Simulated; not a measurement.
# Stack of 2H-ZrCl2 under alpha-Al2S3 ferroelectric layer, unshifted in a perpendicular field

Wanted: the out-of-plane response of the stack of 2H-ZrCl2 under alpha-Al2S3 ferroelectric layer, unshifted. A positive field points along +c.

Program: an electronic-structure code. Level of theory: plane-wave DFT, PBE-D3(BJ), built-in PAW, in the first sound run; inputs show where later runs differ. Results are calculated unless marked as measured.

Report form: the programs' logs are mostly left out.

## (1) Set-up

The cell holds 8 atoms: 2 Cl, 1 Zr, 3 S and 2 Al. Cell: a = 3.575 Å, b = 3.575 Å, c = 56.624 Å, α = 90.0°, β = 90.0°, γ = 120.0°. Regions: layer 1: 2H-ZrCl2, 3 atoms (2 Cl and 1 Zr); layer 2: alpha-Al2S3 ferroelectric layer, 5 atoms (3 S and 2 Al). Vacuum lies along c.

## (2) Relaxation

The starting cell is a guess, so the in-plane lattice and the atoms are relaxed first, with the slab cut off from its images along the normal.

File input.yaml:

```yaml
crystal:
  lattice:
    - [3.57535, 0.0, 0.0]
    - [-1.787675, 3.0963439274, 0.0]
    - [0.0, 0.0, 56.6244369359]
  atoms:
    - { symbol: Cl, position: [0.3333333333, 0.6666666667, 0.3867588127] }
    - { symbol: Zr, position: [0.0, 0.0, 0.4177388423] }
    - { symbol: Cl, position: [0.3333333333, 0.6666666667, 0.4487188718] }
    - { symbol: S, position: [0.0, 0.0, 0.5025825421] }
    - { symbol: Al, position: [0.3333333333, 0.6666666667, 0.5232409737] }
    - { symbol: S, position: [0.3333333333, 0.6666666667, 0.5631530704] }
    - { symbol: Al, position: [0.6666666667, 0.3333333333, 0.5911659126] }
    - { symbol: S, position: [0.0, 0.0, 0.6132411873] }
  periodic: [true, true, false]
kpoints:
  mp_grid: { grid: [12, 12, 1] }
hamiltonian:
  xc: pbe
  dispersion: d3bj
scf:
  occupations: { method: fermi_dirac, width: 0.05 }
  convergence: { dr2_threshold: 1.0e-09 }
relax:
  f_tol: 0.004
  max_steps: 90
  cell: {}
output:
  write_potential: true
  write_density: true
  volumetric_format: npy
```

Run with:

```sh
$ dft run input.yaml --threads 4 --pin off --max-ram 6144MiB --backend cpu --events-out ev --progress --plain --runs-dir out
```

Elapsed: 89 s, on 4 threads of Arm Neoverse V1, shared host; peak memory 1 GiB.

Step by step:

| step | energy less that of the first step (eV) | largest force component (eV/Å) | volume (Å³) |
| --- | --- | --- | --- |
| 1 | 0.0000 | 1.4685 | 626.86 |
| 2 | -0.3777 | 0.8679 | 612.88 |
| 3 | -0.4931 | 0.0762 | 596.50 |
| 4 | -0.4942 | 0.0196 | 595.64 |
| 5 | -0.4946 | 0.0073 | 596.19 |
| 6 | -0.4946 | 0.0023 | 596.29 |
| 7* | -0.4940 | 0.0023 | 596.29 |

Relaxation steps marked * repeat the geometry before them on a plane-wave basis chosen anew for their cell, so energy and pressure can jump there.

Forces are held to the 6 operations that the run works with; a distortion that breaks them can't arise in this run.

| cell as run | before | after | change |
| --- | --- | --- | --- |
| a (Å) | 3.575 | 3.487 | -2.5 % |
| b (Å) | 3.575 | 3.487 | -2.5 % |

The atoms that moved most (Å, along periodic axes as changes of fractional coordinates times the final cell, across vacuum about the mean position):

| atom | dx | dy | dz | length |
| --- | --- | --- | --- | --- |
| S8 | 0.000 | 0.000 | -0.264 | 0.264 |
| Cl1 | 0.000 | 0.000 | 0.218 | 0.218 |
| Al7 | 0.000 | 0.000 | -0.157 | 0.157 |
| Zr2 | 0.000 | 0.000 | 0.137 | 0.137 |
| S4 | 0.000 | 0.000 | 0.103 | 0.103 |
| S6 | 0.000 | 0.000 | -0.089 | 0.089 |
| Cl3 | 0.000 | 0.000 | 0.049 | 0.049 |

The lattice constant a goes from 3.575 to 3.487 Å.

## (3) Atoms held, field 0, start network

A sawtooth potential applies the field, turning back in the middle of the vacuum. With the dipole correction the typed value is the field outside the slab. The induced dipole is small, so the SCF threshold is tight.

The cell differs from the one that the last finished run ended in (c 56.624 → 30.342 Å).

File input.yaml:

```yaml
crystal:
  lattice:
    - [3.487081727, 0.0, 0.0]
    - [-1.7435408635, 3.0199013607, 0.0]
    - [0.0, 0.0, 30.342431388]
  atoms:
    - { symbol: Cl, position: [0.3333333333, 0.6666666667, 0.2966143314] }
    - { symbol: Zr, position: [0.0, 0.0, 0.3517689268] }
    - { symbol: Cl, position: [0.3333333333, 0.6666666667, 0.4066971742] }
    - { symbol: S, position: [0.0, 0.0, 0.5089759965] }
    - { symbol: Al, position: [0.3333333333, 0.6666666667, 0.5442528781] }
    - { symbol: S, position: [0.3333333333, 0.6666666667, 0.615692839] }
    - { symbol: Al, position: [0.6666666667, 0.3333333333, 0.6657162577] }
    - { symbol: S, position: [0.0, 0.0, 0.7033856686] }
kpoints:
  mp_grid: { grid: [18, 18, 1] }
  band_path:
    path: [[0, 0, 0], [0.5, 0, 0], [0.33333333, 0.33333333, 0], [0, 0, 0]]
    npoints: 16
hamiltonian:
  xc: pbe
  dispersion: d3bj
scf:
  occupations: { method: fermi_dirac, width: 0.05 }
  convergence: { dr2_threshold: 1.0e-10 }
efield:
  axis: 3
  dipole_correction: true
  ramp_position: 0.97
  ramp_width: 0.06
  amplitude: 0
output:
  dos: { projected: true, e_range: [-6, 5] }
  bader: true
  write_potential: true
  write_density: true
  volumetric_format: npy
  elf: true
```

Elapsed: 37 s, on 4 threads; peak memory 0.85 GiB; 2.5 min of CPU time.

Numbers from this step:

```yaml
dipole_along_the_normal: -0.1345 e·Å
gap_along_the_path: 1.151 eV
smallest_direct_gap_along_the_path: 1.421 eV
step_between_the_vacuum_levels: 2.310 eV
ionisation_energy_upper_face: 6.400 eV
electron_affinity_upper_face: 5.249 eV
ionisation_energy_lower_face: 4.089 eV
gap_the_smaller_of_path_and_mesh: 1.151 eV
```

Running mean over a fixed 2.7 Å (it still follows the layers) of the planar mean; the ramp of the sawtooth is left out. Electron's electrostatic potential energy less the Fermi level against z:

z (Å), electron's electrostatic potential energy less the Fermi level (eV) and a bar from the least value:
```
        4        3.6 ##########################
        5        3.6 ##########################
        6        3.5 ##########################
        7        3.0 #########################
        8       -0.8 ##################
        9       -5.0 ##########
       10      -10.1 
       11       -9.9 
       12       -7.3 #####
       13       -2.3 ###############
       14       -0.5 ##################
       15       -4.0 ###########
       16       -6.8 ######
       17       -4.7 ##########
       18       -3.7 ############
       19       -4.2 ###########
       20       -5.7 ########
       21       -4.4 ###########
       22       -0.6 ##################
       23        4.2 ###########################
       24        5.8 ##############################
       25        5.9 ##############################
       26        5.9 ##############################
       27        5.9 ##############################
```

The density of states has structure finer than the step of the table below, so its rows give means over 0.2 eV, whole bins alone (the curve runs from -6 to 2.6 eV). Peaks (eV: height): -5.78: 12.8, -5.48: 19.4, -5.26: 17.9, -2.09: 17.1, -1.86: 15.6, 2.08: 11.8, 2.44: 13.1.

Density of states against energy, zero at the Fermi level of the run, which the smearing sets inside the gap; means over each step:

| energy (eV) | density of states (states/eV a cell) |
| --- | --- |
| -5.8 | 9.93 |
| -5.6 | 6.38 |
| -5.4 | 11.0 |
| -5.2 | 10.2 |
| -5.0 | 5.98 |
| -4.8 | 4.74 |
| -4.6 | 2.29 |
| -4.4 | 3.07 |
| -4.2 | 3.07 |
| -4.0 | 3.72 |
| -3.8 | 3.01 |
| -3.6 | 2.24 |
| -3.4 | 2.05 |
| -3.2 | 2.65 |
| -3.0 | 2.17 |
| -2.8 | 1.95 |
| -2.6 | 1.92 |
| -2.4 | 2.15 |
| -2.2 | 4.18 |
| -2.0 | 3.67 |
| -1.8 | 7.32 |
| -1.6 | 1.51 |
| -1.4 | 3.46 |
| -1.2 | 4.62 |
| -1.0 | 2.12 |
| -0.8 | 1.51 |
| -0.6 | 0.354 |
| -0.4 | 0 |
| -0.2 | 0 |
| 0.0 | 0 |
| 0.2 | 0 |
| 0.4 | 0 |
| 0.6 | 1.81 |
| 0.8 | 3.11 |
| 1.0 | 3.48 |
| 1.2 | 4.40 |
| 1.4 | 5.41 |
| 1.6 | 5.31 |
| 1.8 | 6.21 |
| 2.0 | 7.72 |
| 2.2 | 6.86 |
| 2.4 | 8.61 |

Projected DOS per atom over height of the atomic layer and energy from the Fermi level. Layers: Cl Zr Cl S Al S Al S from below.

Values in states/eV, 22 rows by 8 columns, each cell a mean:
```
0.37 3.98 0.35 0.34 0.89 0.30 0.39 0.14
0.46 4.01 0.48 0.34 0.84 0.18 0.27 0.09
0.27 3.21 0.26 0.27 0.63 0.08 0.17 0.07
0.20 2.60 0.20 0.29 0.69 0.04 0.19 0.08
0.22 1.75 0.20 0.20 0.51 0.02 0.11 0.06
0.02 0.11 0.01 0.01 0.03 0.00 0.00 0.00
0.00 0.00 0.00 0.00 0.00 0.00 0.00 0.00
0.00 0.00 0.00 0.00 0.00 0.00 0.00 0.00
0.05 0.80 0.05 0.00 0.00 0.00 0.00 0.00
0.12 2.61 0.12 0.00 0.00 0.08 0.03 0.26
0.06 1.00 0.06 0.01 0.01 0.42 0.07 0.80
0.00 0.00 0.00 0.10 0.11 1.60 0.13 3.10
0.00 0.00 0.00 0.10 0.09 0.91 0.18 2.05
0.00 0.00 0.00 0.08 0.03 0.74 0.19 0.85
0.00 0.00 0.00 0.13 0.04 0.96 0.28 0.87
0.00 0.00 0.00 0.25 0.03 0.91 0.29 0.64
0.00 0.00 0.01 1.17 0.12 0.99 0.34 0.63
0.01 0.01 0.03 1.51 0.18 0.61 0.33 0.51
0.07 0.01 0.12 1.64 0.30 0.28 0.21 0.40
1.14 0.18 1.04 1.87 0.45 0.80 0.38 0.62
3.62 0.55 3.52 0.94 0.27 0.57 0.19 0.21
2.04 0.55 1.86 0.96 0.42 1.41 0.47 0.40
```
Columns: height of the atomic layer (Å) from 9 to 21.3 (not evenly spaced); rows upwards: energy from the Fermi level (eV) from -5.96 to 2.59.

Electronic bands along the path, in eV, zero at the Fermi level of the run, which the smearing sets inside the gap:

| point | band 22 | band 23 | band 24 | band 25 | band 26 | band 27 | band 28 | band 29 |
| --- | --- | --- | --- | --- | --- | --- | --- | --- |
| Γ | -1.80 | -1.20 | -1.20 | -0.71 | 0.71 | 0.71 | 1.36 | 1.36 |
| halfway | -2.67 | -2.10 | -1.44 | -1.20 | 1.00 | 1.36 | 1.42 | 1.75 |
| M | -3.24 | -2.11 | -1.79 | -1.44 | 0.62 | 1.50 | 1.87 | 1.95 |
| halfway | -3.89 | -2.74 | -1.81 | -1.05 | 1.11 | 1.78 | 2.11 | 2.31 |
| K | -4.17 | -3.35 | -1.71 | -0.53 | 1.03 | 1.30 | 2.03 | 2.27 |
| halfway | -2.57 | -2.19 | -1.91 | -1.18 | 0.83 | 1.65 | 1.85 | 2.09 |
| Γ | -1.80 | -1.20 | -1.20 | -0.71 | 0.71 | 0.71 | 1.36 | 1.36 |

ELF in the ca plane at fractional y = 0.667, with atoms of Cl and Al and S within 0.2 Å of it. It is the smooth field of the valence electrons, not physical close to the nuclei.

Ten even steps from '0' (0.00) to '9' (0.90), each cell a mean:
```
00000001221023311222100368888631112333248999
00000000000024310000000378887631001111258999
00000134553112212555300257888631235665336888
00002579998511137999840024677533688998523455
00014799989831269889971001342004998689721111
00025899537841278548982000110104995027720000
00025899768841279769982000120004997348720000
00013689999721158999960012465314889999621232
00001357886211115787520146788632467887424777
```
Columns run along c (16.0 Å, from fractional 0.19 to 0.72 of the cell), rows up along a (3.5 Å). Atoms in or near the plane, at fractional coordinates: Cl at (0.30, 0.33), Cl at (0.41, 0.33), Al at (0.54, 0.33), S at (0.62, 0.33).

Valence density in the ca plane at fractional y = 0.667, with atoms of Cl and Al and S within 0.2 Å of it. It is the smooth field of the valence electrons, not physical close to the nuclei.

Ten even steps from '0' (0.0 e/Å³) to '9' (1.7 e/Å³), each cell a mean:
```
00000000000000000000000122100000000012221000
00000000000000000000000232100000000012221000
00000000000000000001111121111100000012211000
00000000000000000124532111124531000001111001
00000000000000000279983101269984100000110012
00000000000000000395395101386296100000000013
00000000000000000388794101279695100000000012
00000000000000000147862101247862000001110011
00000000000000000012221111112210000011211000
```
Columns run along c (16.0 Å, from fractional 0.06 to 0.59 of the cell), rows up along a (3.5 Å). Atoms in or near the plane, at fractional coordinates: Cl at (0.30, 0.33), Cl at (0.41, 0.33), Al at (0.54, 0.33).

Electrostatic potential energy in the ca plane at fractional y = 0.667, with atoms of Cl and Al and S within 0.2 Å of it. With pseudopotentials it is smooth inside the atoms' cores, unlike the true potential.

Ten even steps from '0' (-44 eV) to '9' (6 eV), each cell a mean:
```
99999999999999999999988767789999999988888899
99999999999999999999988766789999999988888999
99999999999999999999988777888999999988888889
99999999999999999986678888887678999998866678
99999999999999999841037888851027999998655557
99999999999999999710006899720005899998557756
99999999999999999720016898830005999998656657
99999999999999999963358888874358999998755568
99999999999999999998888877888889999998877788
```
Columns run along c (16.0 Å, from fractional 0.06 to 0.59 of the cell; values clipped at the 3rd and 97th percentile), rows up along a (3.5 Å). Atoms in or near the plane, at fractional coordinates: Cl at (0.30, 0.33), Cl at (0.41, 0.33), Al at (0.54, 0.33).

The gap is 1.15 eV, with the valence edge 6.40 eV and the conduction edge 5.25 eV under the upper vacuum level.

## (4) Atoms held, field 0.1 V/Å

input.yaml, as its differences from that of step 3:

```diff
@@ -28,8 +28,6 @@
   dipole_correction: true
-  ramp_position: 0.97
-  ramp_width: 0.06
-  amplitude: 0
+  ramp_position: 0.9588
+  ramp_width: 0.0834
+  amplitude: 0.1
 output:
-  dos: { projected: true, e_range: [-6, 5] }
-  bader: true
   write_potential: true
@@ -37,2 +35 @@
   volumetric_format: npy
-  elf: true
```

Wall time 23 s (4 threads); peak memory 0.83 GiB; 91 s of CPU time.

The dipole is -0.0647 e·Å, 0.0698 e·Å from its value without field, and the gap 1.189 eV.

## (5) Single point, field -0.1 V/Å

input.yaml, as its differences from that of step 4:

```diff
@@ -30,3 +30,3 @@
   ramp_width: 0.0834
-  amplitude: 0.1
+  amplitude: -0.1
 output:
```

It took 23 s on 4 threads; peak memory 0.84 GiB.

The dipole is -0.204 e·Å, -0.0698 e·Å from its value without field, and the gap 0.997 eV.

## (6) Single point, field 0.5 V/Å

input.yaml, as its differences from that of step 5:

```diff
@@ -28,5 +28,5 @@
   dipole_correction: true
-  ramp_position: 0.9588
-  ramp_width: 0.0834
-  amplitude: -0.1
+  ramp_position: 0.905
+  ramp_width: 0.191
+  amplitude: 0.5
 output:
```

Elapsed: 24 s, on 4 threads; peak memory 0.83 GiB; 95 s of CPU time.

The dipole is 0.216 e·Å, 0.350 e·Å from its value without field, and the gap 0.846 eV.

## (7) Atoms held, field -0.3 V/Å

input.yaml, as its differences from that of step 6:

```diff
@@ -28,6 +28,8 @@
   dipole_correction: true
-  ramp_position: 0.905
-  ramp_width: 0.191
-  amplitude: 0.5
+  ramp_position: 0.9564
+  ramp_width: 0.0881
+  amplitude: -0.3
 output:
+  dos: { projected: true, e_range: [-6, 5] }
+  bader: true
   write_potential: true
@@ -35 +37,2 @@
   volumetric_format: npy
+  elf: true
```

Run time: 38 s. Hardware: 4 threads; peak memory 0.83 GiB.

The dipole is -0.344 e·Å, -0.209 e·Å from its value without field, and the gap 0.689 eV.

## (8) Response, atoms held

This step: plane-wave DFT, PBE-D3(BJ), built-in PAW; response to a field along the normal, atoms held.

The dipoles give the slope, and the difference of two potentials shows where the field is screened.

This step gave:

```
equivalent conductor thickness p/(ε₀AE) : 11.99 Å
distance between the outer atoms        : 12.34 Å
```

The dipole of the cell by applied field:

| applied field (V/Å) | dipole of the cell (e·Å) |
| --- | --- |
| -0.300 | -0.344 |
| -0.100 | -0.204 |
| 0.000 | -0.134 |
| 0.100 | -0.0647 |
| 0.500 | 0.216 |

Local field over the applied field, running mean. From the potentials at -0.1 and 0.1 V/Å; running mean over 2.5 Å. Local field over applied field against z:

| z (Å) | local field over applied field |
| --- | --- |
| 5 | 0.998 |
| 6 | 0.982 |
| 7 | 0.871 |
| 8 | 0.569 |
| 9 | 0.263 |
| 10 | 0.134 |
| 11 | 0.129 |
| 12 | 0.184 |
| 13 | 0.378 |
| 14 | 0.446 |
| 15 | 0.277 |
| 16 | 0.156 |
| 17 | 0.147 |
| 18 | 0.104 |
| 19 | 0.0824 |
| 20 | 0.0928 |
| 21 | 0.142 |
| 22 | 0.378 |
| 23 | 0.731 |
| 24 | 0.950 |
| 25 | 0.995 |
| 26 | 1.000 |

The induced electron density oscillates, so the rows of the table below give means over windows of 1 Å about each position, cut where the curve ends. Its maxima inside the range that stand out by 2 % of the span (Å: e/Å³ per V/Å): 8.1: 0.00361, 10.4: 4.5e-4, 11.5: 6.8e-4, 14.6: 0.00324, 17.4: 0.00186, 18.5: 4.9e-4, 20.4: 0.00170. Its minima: 9.8: -7.6e-4, 11.0: -3.4e-4, 13.1: -0.00303, 16.4: -0.00216, 18.3: 3.1e-4, 19.4: -0.00190, 22.2: -0.00373.

Electrons, planar mean, per unit field. Induced electron density against z; means over each step:

| z (Å) | induced electron density (e/Å³ per V/Å) |
| --- | --- |
| 5 | 1.0e-5 |
| 6 | 9.2e-5 |
| 7 | 7.7e-4 |
| 8 | 0.00294 |
| 9 | 0.00116 |
| 10 | -2.1e-4 |
| 11 | 6.7e-5 |
| 12 | -2.8e-4 |
| 13 | -0.00241 |
| 14 | 9.5e-4 |
| 15 | 0.00202 |
| 16 | -6.2e-4 |
| 17 | 1.0e-4 |
| 18 | 8.7e-4 |
| 19 | -7.9e-4 |
| 20 | 4.9e-4 |
| 21 | -2.5e-4 |
| 22 | -0.00276 |
| 23 | -0.00185 |
| 24 | -2.8e-4 |
| 25 | -2.7e-5 |
| 26 | -3.0e-6 |

The smaller of the gaps on the path and on the k-mesh, counted as 0 under 0.03 eV. Table of gap by applied field:

| applied field (V/Å) | gap (eV) |
| --- | --- |
| -0.300 | 0.689 |
| -0.100 | 0.997 |
| 0.000 | 1.15 |
| 0.100 | 1.19 |
| 0.500 | 0.846 |

By hand: between -0.1 and 0.1 V/Å the dipole changes by 0.1396 e·Å, a slope of 0.6978 e·Å²/V. A perfect conductor of thickness t has p = ε₀AEt, so t = 180.95 × 0.6978 / 10.531 = 11.99 Å (e/ε₀ = 180.95 V·Å, A in Å²).

The induced dipole is that of a conductor 11.99 Å thick.

## (9) With spin-orbit coupling, k-mesh 12×12×1

This step: plane-wave DFT, PBE, fully relativistic PAW with spin-orbit coupling.

Heavy atoms split their bands by spin-orbit coupling, so this run uses fully relativistic files and two-component states.

input.yaml, as its differences from that of step 7:

```diff
@@ -15,3 +15,3 @@
 kpoints:
-  mp_grid: { grid: [18, 18, 1] }
+  mp_grid: { grid: [12, 12, 1] }
   band_path:
@@ -21,6 +21,9 @@
   xc: pbe
-  dispersion: d3bj
+  pseudopotentials: { kind: paw_fr }
+magnetization:
+  noncollinear: true
+  spin_orbit: true
 scf:
   occupations: { method: fermi_dirac, width: 0.05 }
-  convergence: { dr2_threshold: 1.0e-10 }
+  convergence: { dr2_threshold: 1.0e-09 }
 efield:
@@ -28,8 +31,6 @@
   dipole_correction: true
-  ramp_position: 0.9564
-  ramp_width: 0.0881
-  amplitude: -0.3
+  ramp_position: 0.97
+  ramp_width: 0.06
+  amplitude: 0
 output:
-  dos: { projected: true, e_range: [-6, 5] }
-  bader: true
   write_potential: true
@@ -37,2 +38 @@
   volumetric_format: npy
-  elf: true
```

Elapsed: 1.9 min, on 4 threads; peak memory 2.3 GiB; 7.6 min of CPU time.

Numbers from this step:

```
dipole along the normal            : -0.1344 e·Å
gap along the path                 : 1.125 eV
smallest direct gap along the path : 1.387 eV
ionisation energy, upper face      : 6.374 eV
ionisation energy, lower face      : 4.064 eV
gap, the smaller of path and mesh  : 1.125 eV
```

Electronic bands along the path, in eV, zero at the Fermi level of the run, which the smearing sets inside the gap:

| point | band 47 | band 48 | band 49 | band 50 | band 51 | band 52 | band 53 | band 54 |
| --- | --- | --- | --- | --- | --- | --- | --- | --- |
| Γ | -1.17 | -1.17 | -0.72 | -0.72 | 0.67 | 0.67 | 0.74 | 0.74 |
| halfway | -1.44 | -1.44 | -1.20 | -1.20 | 0.98 | 0.99 | 1.35 | 1.35 |
| M | -1.79 | -1.79 | -1.44 | -1.44 | 0.61 | 0.61 | 1.49 | 1.49 |
| halfway | -1.83 | -1.81 | -1.07 | -1.04 | 1.10 | 1.10 | 1.76 | 1.78 |
| K | -1.72 | -1.71 | -0.56 | -0.51 | 1.02 | 1.03 | 1.29 | 1.30 |
| halfway | -1.92 | -1.91 | -1.19 | -1.17 | 0.80 | 0.84 | 1.62 | 1.66 |
| Γ | -1.17 | -1.17 | -0.72 | -0.72 | 0.67 | 0.67 | 0.74 | 0.74 |

The gap is 1.13 eV, with the valence edge 6.37 eV and the conduction edge 5.25 eV under the upper vacuum level.

## (10) With spin-orbit coupling, k-mesh 12×12×1, field 0.1 V/Å

The same in a field along the normal.

input.yaml, as its differences from that of step 9:

```diff
@@ -16,5 +16,3 @@
   mp_grid: { grid: [12, 12, 1] }
-  band_path:
-    path: [[0, 0, 0], [0.5, 0, 0], [0.33333333, 0.33333333, 0], [0, 0, 0]]
-    npoints: 16
+  band_path: { path: [[0, 0, 0], [0.12, 0, 0]], npoints: 24 }
 hamiltonian:
@@ -31,5 +29,5 @@
   dipole_correction: true
-  ramp_position: 0.97
-  ramp_width: 0.06
-  amplitude: 0
+  ramp_position: 0.9588
+  ramp_width: 0.0834
+  amplitude: 0.1
 output:
```

Run time: 90 s. Hardware: 4 threads; peak memory 2.3 GiB; 6 min of CPU time.

This step gave:

* dipole along the normal: -0.06466 e·Å
* gap along the path: 1.375 eV
* smallest direct gap along the path: 1.386 eV
* gap, the smaller of path and mesh: 1.150 eV

The dipole is -0.0647 e·Å, and the gap 1.150 eV.

[end of part 1 of 2]

[Logs are printed without paths, hosts, clocks, repeated set-up lines and the standing remarks that a program may print on its own settings, such as how far it seeks lower states.]

[Hosts, paths, dates, database ids (printed as entryN), source tags and the programs' standing remarks are cut or masked in the printed files.]

[Maps of the electrostatic potential energy from the program leave out the sawtooth potential of an applied field or a dipole correction, so their vacuum need not be flat; planar profiles and work functions include it.]
